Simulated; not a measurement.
## λ, α²F and ρ(T) of CaSnGe in the AlB2 type

The plan: relax CaSnGe in the AlB2 type, check its phonons, and, if the lattice is stable, compute its Eliashberg function and ρ(T).

Method: DFT PBE, scalar-relativistic, plane waves, PAW; PAW set soft_1.

The structure was built from a prototype and need not be the compound's stable phase.

## 1. Set-up

The structure is hexagonal, space group P-6m2 (No. 187). The conventional cell has a = 4.677 Å, b = 4.677 Å, c = 4.911 Å, α = 90.00°, β = 90.00°, γ = 120.00°. Ca has 6 Sn at 3.65 Å and 6 Ge at 3.65 Å nearest. Nearest to Ge lie 3 Sn at 2.70 Å and 6 Ca at 3.65 Å. Sn has 3 Ge at 2.70 Å and 6 Ca at 3.65 Å nearest. Farther neighbours are not listed.

## 2. Relaxing cell and atoms

The structure is brought to rest under this functional.

The input, input.yaml:

```yaml
crystal:
  lattice:
    - [4.67709, 0.0, 0.0]
    - [-2.33855, 4.05048, 0.0]
    - [0.0, 0.0, 4.91095]
  atoms:
    - { symbol: Ca, position: [0.0, 0.0, 0.0] }
    - { symbol: Ge, position: [0.33333333, 0.66666667, 0.5] }
    - { symbol: Sn, position: [0.66666667, 0.33333333, 0.5] }
kpoints:
  mp_grid: { grid: [9, 9, 6] }
hamiltonian:
  xc: pbe
  pseudopotentials: { kind: paw, paw: { folder: soft_1 } }
scf:
  occupations: { method: gaussian, width: 0.1 }
output:
  forces: true
  stress: true
  eigenvalues: true
relax:
  adjacent_minimum: "off"
  f_tol: 0.005
  max_steps: 80
  cell: { stress_tol: 0.05 }
```

Launch:

```
$ dft run input.yaml --threads 4 --pin off --max-ram 12288MiB --backend cpu --events-out ev --progress --plain --runs-dir out
```

Numbers of over 12 decimals in the logs are rounded to 6 here.

What it wrote:

```text
Engine: dft, aarch64-unknown-linux-gnu
Pseudopotentials: kind: paw
Pseudopotential: Ca, paw, valence charge 10, recommended cutoff 420 eV (normal), soft_1/Ca.paw
Pseudopotential: Ge, paw, valence charge 14, recommended cutoff 420 eV (normal), soft_1/Ge.paw
Pseudopotential: Sn, paw, valence charge 14, recommended cutoff 420 eV (normal), soft_1/Sn.paw
Functional definition: PBE
  parameter kappa = 0.804
  parameter beta = 0.066725
  exchange = pbe_x(kappa = kappa, mu = beta*pi^2/3)
  correlation = pbe_c(beta = beta)
Crystal: 3 atoms, lattice volume = 93.035 Å³
Basis set: ecut = 420 eV, 1847 PW (Γ), exchange–correlation on 64×64×72 points (8 copies of the dense FFT grid, shifted against one another)
Bands: 23, of which v1, the nominal top of the filled ones, is band 19 counted from 1 (18 counted from 0)
Symmetry: 12 space group operations
Space group: P-6m2 (ITA 187), of the structure as read, at distance tolerance 4.5e-5 Å
k-points: 48 of 486 (time reversal used)
Non-local potential: Ca, projectors of the file, l = 0: 3, l = 1: 2, l = 2: 2
Non-local potential: Ge, projectors of the file, l = 0: 2, l = 1: 2, l = 2: 3, l = 3: 1
Non-local potential: Sn, projectors of the file, l = 0: 2, l = 1: 2, l = 2: 2, l = 3: 1
PAW form: soft (Blöchl's): semilocal exchange-correlation on the pseudo side does not see the compensation charge
PAW one-centre angular grid: Ca, 110 points (default); XC on 64 Gauss nodes
PAW one-centre angular grid: Ge, 590 points (default); XC on 64 Gauss nodes
PAW one-centre angular grid: Sn, 590 points (default); XC on 64 Gauss nodes
Initial density: superposition of atomic densities (chi_scale 0.1, normalization cell, long waves kept (reshape's long-wave potential 0.00 eV rms))
Initial wavefunctions: pseudopotential atomic-orbital guess
Functional: x = pbe(κ = 0.804, μ = 0.219515), c = pbe(β = 0.066725)
SCF iter   1: F=—  HF=-12137.647694 eV  |F-HF|=—  |Δ(HF+E_count)|=         —  Δρ=3.89e-2  dr2=3.11e0  ethr=3.10e-3  ⟨swp⟩=7.9  Hψ=5961  notcnv=0
preconditioner: auto → Kerker (q_TF=auto, 2.350 Å⁻¹)  [metal: Δε(μ)=0.032 eV  Ē_g=5.192 eV  σ=0.100 eV  W_gap=0.18  n_scr=20 (ndim 8)  ℏωp=12.2 eV  f_vac=0.000  D(μ)=2.36/eV (n_scr^D=20)]
SCF iter   2: F=—  HF=-12136.937709 eV  |F-HF|=—  |Δ(HF+E_count)|=   7.10e-1  Δρ=1.56e-2  dr2=4.29e-1  ethr=3.10e-3  ⟨swp⟩=3.1  Hψ=2676  notcnv=0  defer=1
SCF iter   3: F=—  HF=-12136.834244 eV  |F-HF|=—  |Δ(HF+E_count)|=   1.03e-1  Δρ=6.35e-3  dr2=5.60e-2  ethr=1.13e-3  ⟨swp⟩=4.0  Hψ=2202  notcnv=0  defer=1
SCF iter   4: F=—  HF=-12136.824299 eV  |F-HF|=—  |Δ(HF+E_count)|=   9.94e-3  Δρ=2.01e-3  dr2=3.98e-3  ethr=1.47e-4  ⟨swp⟩=2.5  Hψ=2265  notcnv=0  defer=1
SCF iter   5: F=—  HF=-12136.823911 eV  |F-HF|=—  |Δ(HF+E_count)|=   3.88e-4  Δρ=8.03e-4  dr2=9.07e-4  ethr=1.05e-5  ⟨swp⟩=2.0  Hψ=2035  notcnv=0  defer=1
SCF iter   6: F=—  HF=-12136.824037 eV  |F-HF|=—  |Δ(HF+E_count)|=   1.26e-4  Δρ=2.17e-4  dr2=8.93e-5  ethr=2.39e-6  ⟨swp⟩=2.0  Hψ=2089  notcnv=0  defer=1
SCF iter   7: F=—  HF=-12136.824052 eV  |F-HF|=—  |Δ(HF+E_count)|=   1.48e-5  Δρ=5.45e-5  dr2=4.43e-6  ethr=2.35e-7  ⟨swp⟩=2.1  Hψ=1851  notcnv=0  defer=1
SCF iter   8: F=—  HF=-12136.824052 eV  |F-HF|=—  |Δ(HF+E_count)|=   3.56e-7  Δρ=1.80e-5  dr2=5.99e-7  ethr=1.17e-8  ⟨swp⟩=3.0  Hψ=2015  notcnv=0  defer=1
SCF iter   9: F=-12136.824052 eV  HF=-12136.824052 eV  |F-HF|=3.04e-8  |Δ(HF+E_count)|=   2.65e-8  Δρ=6.15e-6  dr2=7.18e-8  ethr=2.63e-10  ⟨swp⟩=8.0  Hψ=5473  notcnv=0
SCF 1 converged in 9 iterations: F = -12136.824052 eV  dr2 = 7.18e-8
  greatest PAW one-centre occupation: 0.998 electrons in one spin orbital (limit 2), on the Ge atom at site 1 (counted from 0), in its partial waves of l = 2
relax step   1: F+E_penalty+E_count = -12136.82405225 eV  Δ(F+E_penalty+E_count) = +0.000e0 eV  max|allowed force component| = 2.621e-17 eV/Å  Δτ_max = 0.0000 Å  P = -1.738 GPa  Ω = 93.035 Å³  (9 SCF iters, dr2 threshold 1.00e-7 eV, accepted)
Crystal: 3 atoms, lattice volume = 89.838 Å³
Basis set: ecut = 420 eV, 1773 PW (Γ), exchange–correlation on 64×64×72 points (8 copies of the dense FFT grid, shifted against one another)
Initial density: handed on by an earlier stage of this run
Initial wavefunctions: those handed on with the density
iter 1 solved again at ethr=2.63e-5 eV; its pass at ethr=3.10e-3 eV (dr2=9.99e-3 eV) is discarded
SCF iter   1: F=—  HF=-12136.975534 eV  |F-HF|=—  |Δ(HF+E_count)|=         —  Δρ=2.18e-3  dr2=1.04e-2  ethr=2.63e-5  ⟨swp⟩=2.5  Hψ=7154  notcnv=0
preconditioner: auto → Kerker (q_TF=auto, 2.364 Å⁻¹)  [metal: Δε(μ)=0.045 eV  Ē_g=6.214 eV  σ=0.100 eV  W_gap=0.25  n_scr=20 (ndim 8)  ℏωp=12.4 eV  f_vac=0.000  D(μ)=2.59/eV (n_scr^D=20)]
SCF iter   2: F=—  HF=-12136.973605 eV  |F-HF|=—  |Δ(HF+E_count)|=   1.93e-3  Δρ=1.34e-3  dr2=4.00e-3  ethr=2.63e-5  ⟨swp⟩=1.9  Hψ=1176  notcnv=0
SCF iter   3: F=—  HF=-12136.972504 eV  |F-HF|=—  |Δ(HF+E_count)|=   1.10e-3  Δρ=4.16e-4  dr2=2.86e-4  ethr=1.05e-5  ⟨swp⟩=2.0  Hψ=1968  notcnv=0
SCF iter   4: F=—  HF=-12136.972306 eV  |F-HF|=—  |Δ(HF+E_count)|=   1.99e-4  Δρ=1.56e-4  dr2=3.72e-5  ethr=7.53e-7  ⟨swp⟩=2.0  Hψ=1973  notcnv=0
SCF iter   5: F=—  HF=-12136.972302 eV  |F-HF|=—  |Δ(HF+E_count)|=   3.97e-6  Δρ=6.08e-5  dr2=4.09e-6  ethr=9.79e-8  ⟨swp⟩=2.0  Hψ=1344  notcnv=0
SCF iter   6: F=—  HF=-12136.972303 eV  |F-HF|=—  |Δ(HF+E_count)|=   1.10e-6  Δρ=1.58e-5  dr2=3.44e-7  ethr=1.08e-8  ⟨swp⟩=2.0  Hψ=1970  notcnv=0
SCF iter   7: F=-12136.972303 eV  HF=-12136.972303 eV  |F-HF|=2.38e-9  |Δ(HF+E_count)|=   1.12e-7  Δρ=5.61e-6  dr2=4.29e-8  ethr=7.89e-10  ⟨swp⟩=6.6  Hψ=4604  notcnv=0
SCF 2 converged in 7 iterations: F = -12136.972303 eV  dr2 = 4.29e-8
relax step   2: F+E_penalty+E_count = -12136.97230303 eV  Δ(F+E_penalty+E_count) = -1.483e-1 eV  max|allowed force component| = 4.703e-17 eV/Å  Δτ_max = 0.0000 Å  P = -1.543 GPa  Ω = 89.838 Å³  energy of the carried Pulay correction = +1.848e-4 eV  (7 SCF iters, dr2 threshold 3.00e-7 eV, accepted)
Crystal: 3 atoms, lattice volume = 85.280 Å³
Basis set: ecut = 420 eV, 1665 PW (Γ), exchange–correlation on 64×64×72 points (8 copies of the dense FFT grid, shifted against one another)
iter 1 solved again at ethr=4.49e-5 eV; its pass at ethr=3.10e-3 eV (dr2=1.71e-2 eV) is discarded
SCF iter   1: F=—  HF=-12137.075544 eV  |F-HF|=—  |Δ(HF+E_count)|=         —  Δρ=2.69e-3  dr2=1.78e-2  ethr=4.49e-5  ⟨swp⟩=2.0  Hψ=6523  notcnv=0
preconditioner: auto → Kerker (q_TF=auto, 2.384 Å⁻¹)  [metal: Δε(μ)=0.067 eV  Ē_g=6.327 eV  σ=0.100 eV  W_gap=0.36  n_scr=20 (ndim 8)  ℏωp=12.7 eV  f_vac=0.000  D(μ)=2.20/eV (n_scr^D=20)]
[...]
SCF iter   7: F=-12137.069577 eV  HF=-12137.069577 eV  |F-HF|=9.95e-9  |Δ(HF+E_count)|=   1.04e-7  Δρ=5.89e-6  dr2=4.62e-8  ethr=7.89e-10  ⟨swp⟩=6.6  Hψ=4853  notcnv=0
SCF 3 converged in 7 iterations: F = -12137.069577 eV  dr2 = 4.62e-8
relax step   3: F+E_penalty+E_count = -12137.06957676 eV  Δ(F+E_penalty+E_count) = -9.727e-2 eV  max|allowed force component| = 3.531e-16 eV/Å  Δτ_max = 0.0000 Å  P = -0.523 GPa  Ω = 85.280 Å³  energy of the carried Pulay correction = +4.682e-4 eV  (7 SCF iters, dr2 threshold 3.00e-7 eV, accepted)
[... from here on, the SCF cycles and remarks between the steps are left out ...]
relax step   4: F+E_penalty+E_count = -12137.10512785 eV  Δ(F+E_penalty+E_count) = -3.555e-2 eV  max|allowed force component| = 5.243e-17 eV/Å  Δτ_max = 0.0000 Å  P = +0.274 GPa  Ω = 82.043 Å³  energy of the carried Pulay correction = +6.743e-4 eV  (6 SCF iters, dr2 threshold 3.00e-7 eV, accepted)
relax step   5: F+E_penalty+E_count = -12137.10651850 eV  Δ(F+E_penalty+E_count) = -1.391e-3 eV  max|allowed force component| = 7.479e-17 eV/Å  Δτ_max = 0.0000 Å  P = -0.025 GPa  Ω = 82.525 Å³  energy of the carried Pulay correction = +6.392e-4 eV  (5 SCF iters, dr2 threshold 3.00e-7 eV, accepted)
relax step   6: F+E_penalty+E_count = -12137.10690439 eV  Δ(F+E_penalty+E_count) = -3.859e-4 eV  max|allowed force component| = 4.240e-16 eV/Å  Δτ_max = 0.0000 Å  P = +0.011 GPa  Ω = 82.372 Å³  energy of the carried Pulay correction = +6.484e-4 eV  (6 SCF iters, dr2 threshold 4.25e-8 eV, accepted)
relax step   7: F+E_penalty+E_count = -12137.11729300 eV  Δ(F+E_penalty+E_count) = -1.039e-2 eV  max|allowed force component| = 5.274e-16 eV/Å  Δτ_max = 0.0000 Å  P = -0.406 GPa  Ω = 81.081 Å³  energy of the carried Pulay correction = +7.227e-4 eV  (8 SCF iters, dr2 threshold 2.62e-8 eV, accepted)
relax step   8: F+E_penalty+E_count = -12137.09370328 eV  Δ(F+E_penalty+E_count) = +2.359e-2 eV  max|allowed force component| = 2.020e-16 eV/Å  Δτ_max = 0.0000 Å  P = -0.215 GPa  Ω = 78.889 Å³  energy of the carried Pulay correction = +8.636e-4 eV  (7 SCF iters, dr2 threshold 3.00e-7 eV, rejected (line search))
relax step   9: F+E_penalty+E_count = -12137.12092554 eV  Δ(F+E_penalty+E_count) = -3.633e-3 eV  max|allowed force component| = 7.401e-17 eV/Å  Δτ_max = 0.0000 Å  P = +0.008 GPa  Ω = 79.604 Å³  energy of the carried Pulay correction = +8.225e-4 eV  (10 SCF iters, accepted)
relax step  10: F+E_penalty+E_count = -12137.12116449 eV  Δ(F+E_penalty+E_count) = -2.389e-4 eV  max|allowed force component| = 1.511e-16 eV/Å  Δτ_max = 0.0000 Å  P = +0.028 GPa  Ω = 79.727 Å³  energy of the carried Pulay correction = +8.149e-4 eV  (5 SCF iters, dr2 threshold 9.08e-8 eV, accepted)
Basis set: ecut = 420 eV, 1555 PW (Γ), exchange–correlation on 72×72×54 points (8 copies of the dense FFT grid, shifted against one another)
Initial wavefunctions: pseudopotential atomic-orbital guess (no wavefunctions were taken with the density)
iter 1 solved again at ethr=6.10e-7 eV; its pass at ethr=3.10e-3 eV (dr2=2.32e-4 eV) is discarded
SCF iter   1: F=—  HF=-12137.121026 eV  |F-HF|=—  |Δ(HF+E_count)|=         —  Δρ=1.21e-4  dr2=4.86e-7  ethr=6.10e-7  ⟨swp⟩=3.0  Hψ=8237  notcnv=0
eigensolver tolerance schedule: the retry pair's looser diagonalisation over-reported the residual by 476.08 of it (diagonalisation noise at 0.10 of the residual, at the tolerance the schedule requests for it); recorded, not acted on — ethr = c·dr2/N_el stays at c = 1.0e-1
preconditioner: auto → Kerker (q_TF=auto, 2.411 Å⁻¹)  [metal: Δε(μ)=0.024 eV  Ē_g=19.715 eV  σ=0.100 eV  W_gap=0.13  n_scr=20 (ndim 8)  ℏωp=25.0 eV  f_vac=0.000  D(μ)=1.76/eV (n_scr^D=8)]
SCF iter   2: F=—  HF=-12137.121070 eV  |F-HF|=—  |Δ(HF+E_count)|=   4.45e-5  Δρ=6.26e-5  dr2=1.74e-7  ethr=1.28e-9  ⟨swp⟩=2.0  Hψ=1971  notcnv=0
SCF iter   3: F=—  HF=-12137.121085 eV  |F-HF|=—  |Δ(HF+E_count)|=   1.44e-5  Δρ=1.44e-5  dr2=1.12e-8  ethr=4.57e-10  ⟨swp⟩=2.0  Hψ=1966  notcnv=0
SCF iter   4: F=—  HF=-12137.121085 eV  |F-HF|=—  |Δ(HF+E_count)|=   7.38e-7  Δρ=1.71e-6  dr2=9.22e-10  ethr=2.94e-11  ⟨swp⟩=2.0  Hψ=1966  notcnv=0
SCF iter   5: F=—  HF=-12137.121085 eV  |F-HF|=—  |Δ(HF+E_count)|=   7.61e-9  Δρ=2.52e-7  dr2=6.14e-11  ethr=2.43e-12  ⟨swp⟩=2.0  Hψ=1966  notcnv=0
SCF iter   6: F=-12137.121085 eV  HF=-12137.121085 eV  |F-HF|=0.00e0  |Δ(HF+E_count)|=  1.46e-11  Δρ=6.26e-8  dr2=6.08e-12  ethr=1.00e-12  ⟨swp⟩=6.1  Hψ=4581  notcnv=0
SCF 11 converged in 6 iterations: F = -12137.121085 eV  dr2 = 6.08e-12
relax step  11: F+E_penalty+E_count = -12137.12108537 eV  Δ(F+E_penalty+E_count) = +7.912e-5 eV  max|allowed force component| = 1.758e-16 eV/Å  Δτ_max = 0.0000 Å  P = +0.027 GPa  Ω = 79.727 Å³  stress off target by 4.55e-2 GPa  SCF on the basis re-selected at this cell (its energy is not comparable with the rows above)  (6 SCF iters)
basis re-selected at this cell: Δ(F+E_penalty+E_count) = +7.912e-5 eV, ΔP = -0.001 GPa vs the last step (what re-selecting the basis moved, of the pressure what is left beyond the Pulay correction that the steps carried, after the strain that the cell walked since its last selection, with what the two solves' SCF thresholds leave and, on support functions, any second-order correction that the steps lacked; it is no measure of the basis error at this ecutwfc). The dense FFT grid was sized anew with the basis: this SCF ran on 36×36×27 points, the steps before it on 32×32×36, so part of this shift can come from that change (see relax.cell in the input reference). [rest of the remark cut]
SCF converged after 6 iterations
Free energy (F): -12137.121085 eV
Harris-Foulkes:  -12137.121085 eV  (|F-HF|=0.00e0)
Internal energy: -12137.112275 eV  (E = F + TS)
E sigma→0 (E₀):  -12137.116680 eV
Entropy (-TS):   -0.008811 eV (-2.937 meV/atom)
Fermi energy:    8.981603 eV
--- Per-component energies (eV) ---
  E_band       = -377.516503
  E_kinetic    = 513.171928
  E_local      = -4038.537986  (includes V_loc(G=0)·N_el)
  E_nonlocal   = 449.352984
  E_hartree    = 1841.463345
  E_xc         = -325.537135
  E_vxc        = -304.124473  (∫ρ·V_xc dr)
  E_paw        = -7244.082221  (= ΣΔE_a)
  E_vpaw       = -680.305951  (= ΣTr[D̂ρ^β])
  E_aug_tail   = 0.000304  (compensation charges beyond the density's cutoff)
  E_ewald      = -3332.943494
  E_smearing   = -0.008811  (= −TS)
  E_closure    = -0.000000  (closes the sum)
  Σ components = -12137.121085   (vs F -12137.121085, Δ=0.00e0)
--- Forces (eV/Å), atoms counted from 1 ---
  atom   1  Ca     0.00000000     0.00000000     0.00000000
  atom   2  Ge     0.00000000    -0.00000000     0.00000000
  atom   3  Sn    -0.00000000     0.00000000     0.00000000
  max |Σ_I F_I| component: 1.39e-16 eV/Å
--- Stress (GPa, compression-positive) ---
        0.045467       0.000000       0.000000
        0.000000       0.045467       0.000000
        0.000000       0.000000      -0.010693
  P = ⅓ Tr σ = 0.0267 GPa (0.267 kbar)
--- Band table (eV; the first three rows and the last of 48) ---
  k-point 0: bands = [... 15 lower, 4.8907, 6.5782, 6.5782, 9.2846, 9.8521, 9.9480, 9.9480, 12.3078]
  k-point 1: bands = [... 15 lower, 5.0677, 6.7864, 6.7864, 7.4596, 9.6878, 9.6878, 10.6007, 12.7770]
  k-point 2: bands = [... 15 lower, 5.2702, 5.7783, 7.3101, 7.3101, 9.2976, 9.2976, 11.1427, 11.6579]
  k-point 47: bands = [... 15 lower, 1.8170, 5.5690, 6.6622, 6.8268, 10.4543, 10.4976, 10.7756, 12.6583]
--- Relaxed structure (10 steps of the walk, 9 accepted, 1 SCFs on fresh bases) ---
  F+E_penalty+E_count = -12137.12108537 eV   max|allowed force component| = 1.758e-16 eV/Å   (the final SCF, on the basis selected at the relaxed cell)
  cell:  # Å, volume = 79.7271 Å³
    - [4.894507, 3.0209430870603035e-6, 0.0]
    - [-2.447256, 4.238766, 0.0]
    - [0.0, 0.0, 3.842883]
  atoms:
    - { symbol: Ca, position: [0, 0, 0.0] }
    - { symbol: Ge, position: [0.333333, 0.666667, 0.500000] }
    - { symbol: Sn, position: [0.666667, 0.333333, 0.500000] }
```

Run time: 30 s. Hardware: 4 threads of Arm Neoverse V2, shared host; peak memory 0.49 GiB; 1.9 min of CPU time.

Step by step:

```csv
step,energy less that of the first step (eV),largest force component (eV/Å),pressure (GPa),volume (Å³)
1,0.0000,0.0000,-1.74,93.04
2,-0.1483,0.0000,-1.54,89.84
3,-0.2455,0.0000,-0.52,85.28
4,-0.2811,0.0000,0.27,82.04
5,-0.2825,0.0000,-0.02,82.52
6,-0.2829,0.0000,0.01,82.37
7,-0.2932,0.0000,-0.41,81.08
8,-0.2697,0.0000,-0.22,78.89
9,-0.2969,0.0000,0.01,79.60
10,-0.2971,0.0000,0.03,79.73
11*,-0.2970,0.0000,0.03,79.73
```

Relaxation steps marked * repeat the geometry before them on a plane-wave basis chosen anew for their cell, so energy and pressure can jump there. Relaxation step 8 was tried and not accepted.

The run keeps the 12 symmetry operations that it works with, so distortions that break them were not tested.

```csv
cell as run,before,after,change
a (Å),4.677,4.895,+4.6 %
b (Å),4.677,4.895,+4.6 %
c (Å),4.911,3.843,-21.7 %
volume (Å³/atom),31.01,26.58,-14.3 %
```

The relaxed structure:

```xyz
3
Lattice="4.8945 0.0000 0.0000 -2.4473 4.2388 0.0000 0.0000 0.0000 3.8429" Properties=species:S:1:pos:R:3 pbc="T T T"
Ca    0.0000    0.0000    0.0000
Ge    0.0000    2.8258    1.9214
Sn    2.4473    1.4129    1.9214
```

This step gave:

```yaml
pressure: 0.02675 GPa
volume_per_atom: 26.58 Å³/atom
metallic_on_mesh: yes
gap_on_the_k_mesh: 0 eV
```

The largest force is now zero by symmetry and the largest stress component 0.045 GPa.

## 3. Relaxing cell and atoms

The relaxation is repeated from the new cell as a check.

input.yaml, the sections that differ from step 2:

```yaml
crystal:
  lattice:
    - [4.8945070701, 3.0209e-06, 0.0]
    - [-2.4472561513, 4.2387659512, 0.0]
    - [0.0, 0.0, 3.842883298]
  atoms:
    - { symbol: Ca, position: [0.0, 0.0, 0.0] }
    - { symbol: Ge, position: [0.3333333333, 0.6666666667, 0.5] }
    - { symbol: Sn, position: [0.6666666667, 0.3333333333, 0.5] }
kpoints:
  mp_grid: { grid: [9, 9, 8] }
# hamiltonian, scf, output, relax: as in step 2
```

What it wrote:

```text
[the first part of the log is left out]
  E_vxc        = -303.964778  (∫ρ·V_xc dr)
  E_paw        = -7244.847077  (= ΣΔE_a)
  E_vpaw       = -681.660846  (= ΣTr[D̂ρ^β])
  E_aug_tail   = 0.000304  (compensation charges beyond the density's cutoff)
  E_ewald      = -3255.324148
  E_smearing   = -0.007156  (= −TS)
  E_closure    = -0.000000  (closes the sum)
  Σ components = -12137.104919   (vs F -12137.104919, Δ=0.00e0)
[...]
--- Stress (GPa, compression-positive) ---
        0.025487      -0.000000       0.000000
       -0.000000       0.025487       0.000000
        0.000000       0.000000       0.005812
  P = ⅓ Tr σ = 0.0189 GPa (0.189 kbar)
--- Band table (eV; the first three rows and the last of 60) ---
[...]
--- Relaxed structure (7 steps of the walk, 7 accepted, 1 SCFs on fresh bases) ---
[...]
cell:  # Å, volume = 82.2979 Å³
    - [4.751843, 2.932889133794234e-6, 0.0]
    - [-2.375924, 4.115216, 0.0]
    - [0.0, 0.0, 4.208564]
  atoms:
    - { symbol: Ca, position: [0, 0, 0.0] }
    - { symbol: Ge, position: [0.333333, 0.666667, 0.5] }
    - { symbol: Sn, position: [0.666667, 0.333333, 0.5] }
```

It took 24 s on 4 threads; peak memory 0.47 GiB; 92 s of CPU time.

Relaxation path:

```csv
step,energy less that of the first step (eV),largest force component (eV/Å),pressure (GPa),volume (Å³)
1,0.0000,0.0000,0.11,79.73
2,-0.0039,0.0000,0.05,80.17
3,-0.0117,0.0000,0.10,81.45
4,-0.0150,0.0000,-0.16,82.98
5,-0.0153,0.0000,-0.02,82.09
6,-0.0168,0.0000,-0.01,82.28
7,-0.0168,0.0000,0.01,82.30
8,-0.0172,0.0000,0.02,82.30
```

The log counts 1 steps on a newly chosen plane-wave basis, not all of them marked here; energy and pressure can jump at such steps.

```csv
"conventional cell, symmetrised",before,after,change
a (Å),4.895,4.752,-2.9 %
b (Å),4.895,4.752,-2.9 %
c (Å),3.843,4.209,+9.5 %
volume (Å³/atom),26.58,27.43,+3.2 %
```

Final coordinates:

```xyz
3
Lattice="4.7518 0.0000 0.0000 -2.3759 4.1152 0.0000 0.0000 0.0000 4.2086" Properties=species:S:1:pos:R:3 pbc="T T T"
Ca    0.0000    0.0000    0.0000
Ge    0.0000    2.7435    2.1043
Sn    2.3759    1.3717    2.1043
```

Numbers from this step:

- pressure: 0.01893 GPa
- volume per atom: 27.43 Å³/atom

The largest force is now zero by symmetry and the largest stress component 0.025 GPa.

[end of part 1 of 4]

[Logs are printed without paths, hosts, clocks, repeated set-up lines and the standing remarks that a program may print on its own settings, such as how far it seeks lower states.]

[Hosts, paths, dates, database ids (printed as entryN), source tags and the programs' standing remarks are cut or masked in the printed files.]
